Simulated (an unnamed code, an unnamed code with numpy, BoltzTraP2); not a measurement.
# Strain and the band edges of KMgBr3 (invented, perovskite type)

Aim: how do the band edges of KMgBr3 (invented, perovskite type) move and split under small strains?

Calculated with the unnamed code; DFT PBE, scalar-relativistic, plane waves, PAW.

Most raw output is cut from this account.

**1. Set-up**

It takes space group Pm-3m (No. 221, cubic). The conventional cell has a = 5.360 Å, b = 5.360 Å, c = 5.360 Å, α = 90.00°, β = 90.00°, γ = 90.00°. Nearest to K lie 12 Br at 3.79 Å. Nearest to Mg lie 6 Br at 2.68 Å. Br has 2 Mg at 2.68 Å and 4 K at 3.79 Å nearest. Farther neighbours and most contacts between anions are not listed.

**2. Tight relaxation**

The runs that follow take small differences, which need a base closer to rest than an ordinary relaxation gives.

input.yaml

```yaml
crystal:
  lattice:
    - [5.36, 0.0, 0.0]
    - [0.0, 5.36, 0.0]
    - [0.0, 0.0, 5.36]
  atoms:
    - { symbol: K, position: [0.0, 0.0, 0.0] }
    - { symbol: Mg, position: [0.5, 0.5, 0.5] }
    - { symbol: Br, position: [0.5, 0.5, 0.0] }
    - { symbol: Br, position: [0.5, 0.0, 0.5] }
    - { symbol: Br, position: [0.0, 0.5, 0.5] }
kpoints:
  mp_grid: { grid: [4, 4, 4] }
hamiltonian:
  xc: pbe
scf:
  occupations: { method: fixed }
output:
  forces: true
  stress: true
  eigenvalues: true
  write_density: true
  write_potential: true
  elf: true
  volumetric_format: npy
relax:
  adjacent_minimum: "off"
  f_tol: 0.001
  max_steps: 60
  cell: { stress_tol: 0.01 }
```

The run is started by

```sh
$ dft run input.yaml --threads 4 --pin off --max-ram 9216MiB --backend cpu --events-out ev --progress --plain --runs-dir out
```

Run time: 1.3 s. Hardware: 4 threads of AMD EPYC 9R45, shared host; peak memory 0.47 GiB; 4.1 s of CPU time.

Little changed from the start: no atom moved by 0.005 Å and no cell edge by 0.1 %.

A gap read on the k-mesh alone can miss the band edges.

Numbers from this step:

| Item | Value |
| --- | --- |
| free energy | -11818.9168 eV |
| pressure | 0.005099 GPa |
| energy per atom | -2363.7834 eV |
| volume per atom | 30.81 Å³ |
| VBM k | -0.5, -0.5, -0.5 |
| CBM k | 0, 0, 0 |
| gap on the ground-state mesh | 2.664 eV |
| direct gap on the ground-state mesh | 3.133 eV |

**3. Curvature at the band edges**

The curvature is taken from levels at small steps around each extremum, in 13 directions and at two step lengths.

input.yaml

```yaml
crystal:
  lattice:
    - [5.3605768829, 0.0, 0.0]
    - [0.0, 5.3605768829, 0.0]
    - [0.0, 0.0, 5.3605768829]
  atoms:
    - { symbol: K, position: [0.0, 0.0, 0.0] }
    - { symbol: Mg, position: [0.5, 0.5, 0.5] }
    - { symbol: Br, position: [0.5, 0.5, 0.0] }
    - { symbol: Br, position: [0.5, 0.0, 0.5] }
    - { symbol: Br, position: [0.0, 0.5, 0.5] }
kpoints:
  mp_grid: { grid: [4, 4, 4] }
hamiltonian:
  xc: pbe
scf:
  occupations: { method: gaussian, width: 0.01 }
  n_extra_bands: 11
output:
  eigenvalues: true
  eigenstates:
    kpoints:
      - [0.0, 0.0, 0.0]
      - [0.006825298, 0.0, 0.0]
      - [0.0, 0.006825298, 0.0]
      - [0.0, 0.0, 0.006825298]
      - [0.004826215, 0.004826215, 0.0]
      - [0.004826215, -0.004826215, 0.0]
      - [0.004826215, 0.0, 0.004826215]
      - [0.004826215, 0.0, -0.004826215]
      [... 151 more points cut here ...]
checkpoint:
  read: start.run
  write: ck
  compress: false
  write_wavefunctions: false
  write_every: 100000
```

Elapsed: 2.6 s, on 4 threads; peak memory 0.66 GiB.

This step gave:

| Item | Value |
| --- | --- |
| free energy | -11818.9165 eV |
| energy per atom | -2363.7833 eV |
| gap | 2.663 eV |
| gap on the ground-state mesh | 2.663 eV |
| direct gap on the ground-state mesh | 3.132 eV |
| least direct gap at the extrema | 3.132 eV |

Principal masses from central differences at 0.008 and 0.03 1/Å; none where several bands meet, where no mass tensor could be fitted or where the gap at the point is too small for a parabola. Band extrema:

```tsv
band	point	k1	k2	k3	valleys in the zone	degeneracy	E - E_VBM (eV)	direct gap there (eV)	m1 (m_e)	m2 (m_e)	m3 (m_e)	DOS mass of one valley (m_e)	conductivity mass (m_e)	non-parabolicity (1/eV)
conduction	Γ	0	0	0	1	1	2.663	3.132	0.27	0.27	0.27	0.27	0.27	-
valence	R	-0.5	-0.5	-0.5	1	3	0	5.343	-	-	-	-	-	-
valence	Γ	0	0	0	1	3	-0.4686	3.132	-	-	-	-	-	-
```

The refined gap is 2.663 eV, within a few meV of the value on the ground-state mesh. The valence top is threefold here, which spin–orbit coupling would split.

**4. Strained cell: uniform, +0.5 %**

Uniform scaling of the cell gives the volume potentials and the stiffness against it.

The cell differs from the one that the last finished run ended in (a 5.361 → 5.387 Å, b 5.361 → 5.387 Å, c 5.361 → 5.387 Å).

input.yaml

```yaml
crystal:
  lattice:
    - [5.3873797673, 0.0, 0.0]
    - [0.0, 5.3873797673, 0.0]
    - [0.0, 0.0, 5.3873797673]
  atoms:
    - { symbol: K, position: [0.0, 0.0, 0.0] }
    - { symbol: Mg, position: [0.5, 0.5, 0.5] }
    - { symbol: Br, position: [0.5, 0.5, 0.0] }
    - { symbol: Br, position: [0.5, 0.0, 0.5] }
    - { symbol: Br, position: [0.0, 0.5, 0.5] }
kpoints:
  mp_grid: { grid: [4, 4, 4] }
hamiltonian:
  xc: pbe
scf:
  occupations: { method: gaussian, width: 0.01 }
  n_extra_bands: 9
output:
  forces: true
  stress: true
  eigenvalues: true
  eigenstates: { kpoints: [[0.0, 0.0, 0.0], [0.5, 0.5, 0.5]] }
  write_potential: true
  volumetric_format: npy
```

The job ended after 0.52 s (4 threads; peak memory 0.47 GiB; 1.6 s of CPU time).

From the run's Fermi level; bands 1 to 20 are filled. Levels at the listed points:

```tsv
k1	k2	k3	band 18 (eV)	band 19 (eV)	band 20 (eV)	band 21 (eV)	band 22 (eV)	band 23 (eV)
0	0	0	-1.766	-1.766	-1.766	1.304	2.997	4.898
0.5	0.5	0.5	-1.304	-1.304	-1.304	4.04	4.324	4.324
```

The pressure is -0.36 GPa.

The run ends at a pressure of -0.36 GPa.

**5. Strained cell: uniform, -0.5 %**

The opposite sign, so that central differences cancel the even orders.

The cell differs from the one that the last finished run ended in (a 5.387 → 5.334 Å, b 5.387 → 5.334 Å, c 5.387 → 5.334 Å).

Changes to input.yaml since step 4:

```diff
@@ -2,5 +2,5 @@
   lattice:
-    - [5.3873797673, 0.0, 0.0]
-    - [0.0, 5.3873797673, 0.0]
-    - [0.0, 0.0, 5.3873797673]
+    - [5.3337739985, 0.0, 0.0]
+    - [0.0, 5.3337739985, 0.0]
+    - [0.0, 0.0, 5.3337739985]
   atoms:
```

Run time: 0.5 s. Hardware: 4 threads; peak memory 0.45 GiB; 1.5 s of CPU time.

From the run's Fermi level; bands 1 to 20 are filled. Levels at the listed points:

```tsv
k1	k2	k3	band 18 (eV)	band 19 (eV)	band 20 (eV)	band 21 (eV)	band 22 (eV)	band 23 (eV)
0	0	0	-1.836	-1.836	-1.836	1.36	2.953	4.804
0.5	0.5	0.5	-1.36	-1.36	-1.36	3.98	4.312	4.312
```

The pressure is 0.40 GPa.

The run ends at a pressure of 0.40 GPa.

**6. Strained cell: along z, +0.5 %**

A stretch along z lowers the symmetry: it can split degenerate edges and shift valleys on the z axis against those on x and y.

The cell differs from the one that the last finished run ended in (a 5.334 → 5.361 Å, b 5.334 → 5.361 Å, c 5.334 → 5.387 Å).

Changes to input.yaml since step 5:

```diff
@@ -2,5 +2,5 @@
   lattice:
-    - [5.3337739985, 0.0, 0.0]
-    - [0.0, 5.3337739985, 0.0]
-    - [0.0, 0.0, 5.3337739985]
+    - [5.3605768829, 0.0, 0.0]
+    - [0.0, 5.3605768829, 0.0]
+    - [0.0, 0.0, 5.3873797673]
   atoms:
```

Elapsed: 0.71 s, on 4 threads; peak memory 0.49 GiB.

From the run's Fermi level; bands 1 to 20 are filled. Levels at the listed points:

```tsv
k1	k2	k3	band 18 (eV)	band 19 (eV)	band 20 (eV)	band 21 (eV)	band 22 (eV)	band 23 (eV)
0	0	0	-1.794	-1.794	-1.789	1.319	2.979	4.857
0.5	0.5	0.5	-1.33	-1.33	-1.319	4.017	4.291	4.329
```

At this level the gap is 2.64 eV on the k-mesh of the self-consistent run, which can miss the band edges.

**7. Strained cell: along z, -0.5 %**

The cell differs from the one that the last finished run ended in (c 5.387 → 5.334 Å).

Changes to input.yaml since step 6:

```diff
@@ -4,3 +4,3 @@
     - [0.0, 5.3605768829, 0.0]
-    - [0.0, 0.0, 5.3873797673]
+    - [0.0, 0.0, 5.3337739985]
   atoms:
```

It took 0.7 s on 4 threads; peak memory 0.49 GiB.

From the run's Fermi level; bands 1 to 20 are filled. Levels at the listed points:

```tsv
k1	k2	k3	band 18 (eV)	band 19 (eV)	band 20 (eV)	band 21 (eV)	band 22 (eV)	band 23 (eV)
0	0	0	-1.817	-1.812	-1.812	1.34	2.966	4.828
0.5	0.5	0.5	-1.351	-1.34	-1.34	3.999	4.302	4.302
```

The run ends at a pressure of 0.13 GPa.

**8. Strained cell: shear along [111], +0.5 %**

A shear along [111] gives the trigonal potential and C44.

The cell differs from the one that the last finished run ended in (c 5.334 → 5.361 Å, α 90.0 → 89.4°, β 90.0 → 89.4°, γ 90.0 → 89.4°).

Changes to input.yaml since step 7:

```diff
@@ -2,5 +2,5 @@
   lattice:
-    - [5.3605768829, 0.0, 0.0]
-    - [0.0, 5.3605768829, 0.0]
-    - [0.0, 0.0, 5.3337739985]
+    - [5.3605768829, 0.0268028844, 0.0268028844]
+    - [0.0268028844, 5.3605768829, 0.0268028844]
+    - [0.0268028844, 0.0268028844, 5.3605768829]
   atoms:
```

Elapsed: 0.62 s, on 4 threads; peak memory 0.47 GiB.

From the run's Fermi level; bands 1 to 20 are filled. Levels at the listed points:

```tsv
k1	k2	k3	band 18 (eV)	band 19 (eV)	band 20 (eV)	band 21 (eV)	band 22 (eV)	band 23 (eV)
0	0	0	-1.842	-1.778	-1.778	1.329	2.973	4.846
0.5	0.5	0.5	-1.339	-1.329	-1.329	4.009	4.285	4.285
```

The run ends at a pressure of 0.01 GPa.

**9. Strained cell: shear along [111], -0.5 %**

The same strain reversed: the difference of the two runs gives the linear term.

The cell differs from the one that the last finished run ended in (α 89.4 → 90.6°, β 89.4 → 90.6°, γ 89.4 → 90.6°).

Changes to input.yaml since step 8:

```diff
@@ -2,5 +2,5 @@
   lattice:
-    - [5.3605768829, 0.0268028844, 0.0268028844]
-    - [0.0268028844, 5.3605768829, 0.0268028844]
-    - [0.0268028844, 0.0268028844, 5.3605768829]
+    - [5.3605768829, -0.0268028844, -0.0268028844]
+    - [-0.0268028844, 5.3605768829, -0.0268028844]
+    - [-0.0268028844, -0.0268028844, 5.3605768829]
   atoms:
```

Run time: 0.65 s. Hardware: 4 threads; peak memory 0.47 GiB.

From the run's Fermi level; bands 1 to 20 are filled. Levels at the listed points:

```tsv
k1	k2	k3	band 18 (eV)	band 19 (eV)	band 20 (eV)	band 21 (eV)	band 22 (eV)	band 23 (eV)
0	0	0	-1.818	-1.818	-1.763	1.328	2.972	4.845
0.5	0.5	0.5	-1.336	-1.336	-1.328	4.008	4.255	4.346
```

The run ends at a pressure of 0.01 GPa.

**10. Deformation potentials**

Levels of different cells share no zero. Differences between bands need none; single edges are taken against the potential at the nuclei and a deep semicore band.

This step: DFT PBE, scalar-relativistic, plane waves, PAW (unnamed code with numpy post-processing).

This step gave:

- bulk modulus: 25.3 GPa
- conduction volume potential: -1.161 eV, from the deepest semicore band
- valence volume potential: 2.556 eV, from the deepest semicore band
- C11: 45.1 GPa
- C12: 15.4 GPa
- C44: 13.3 GPa
- effective acoustic potentials: 1.16 eV, electrons, as the scattering model takes them: the volume part, with a shear part where a uniaxial potential or b and d were obtained; below cubic symmetry the r.m.s. over the strain directions that were run, each counted once
- volume deformation potential of the gap: -3.717 eV, dE_gap/dlnV
- pressure coefficient of the gap: 147.2 meV/GPa

Central differences at +-0.005; hydro per unit volume strain; trig: xy = yz = xz; mean over a degenerate set; potential at the nuclei: smooth potential under a Gaussian of 0.2 Å, mean over atoms; neither reference gives absolute potentials. Deformation, by row:

```tsv
strain	band	point	kx (Å⁻¹)	ky (Å⁻¹)	kz (Å⁻¹)	dE/d(strain), from the electrostatic potential at the nuclei (eV)	the same from the deepest semicore band (eV)	lowest branch less the mean (eV)	highest branch less the mean (eV)
hydro	conduction	Γ	0	0	0	-3.834	-1.161	-	-
hydro	valence	R	-0.586	-0.586	-0.586	-0.117	2.556	0	0
zz	conduction	Γ	0	0	0	-3.838	-1.155	-	-
zz	valence	R	-0.586	-0.586	-0.586	-0.112	2.571	-0.73	1.46
trig	conduction	Γ	0	0	0	0.004	0.006	-	-
trig	valence	R	-0.586	-0.586	-0.586	0.005	0.007	-1.13	0.565
```

One per cent more volume, by uniform scaling, moves the gap of 2.66 eV by -37 meV.

**11. Summary of results**

```json
{
  "bulk modulus": "25.3 GPa",
  "conduction volume potential": "-1.161 eV, from the deepest semicore band",
  "valence volume potential": "2.556 eV, from the deepest semicore band",
  "C11": "45.1 GPa",
  "C12": "15.4 GPa",
  "C44": "13.3 GPa",
  "effective acoustic potentials": "1.16 eV, electrons, as the scattering model takes them: the volume part, with a shear part where a uniaxial potential or b and d were obtained; below cubic symmetry the r.m.s. over the strain directions that were run, each counted once",
  "volume deformation potential of the gap": "-3.717 eV, dE_gap/dlnV",
  "pressure coefficient of the gap": "147.2 meV/GPa"
}
```

The gap changes by -3.72 eV per unit of uniform volume strain, and by 147 meV per GPa of hydrostatic pressure. Uniform shrinking of the cell opens the gap. Differences between bands need no reference. Shifts of a single edge depend on the reference, and neither one used here is absolute. Spin–orbit coupling is left out, which can shift and split bands of the heavier elements. The structure was built on a prototype and is not known to exist; its stability against other structures was not tested.

[Launcher and loader lines and one remark on files are left out of these logs.]

[Logs are printed without paths, hosts, clocks, repeated set-up lines and the standing remarks that a program may print on its own settings, such as how far it seeks lower states.]

[Hosts, paths, dates, database ids (printed as entryN), source tags and the programs' standing remarks are cut or masked in the printed files.]
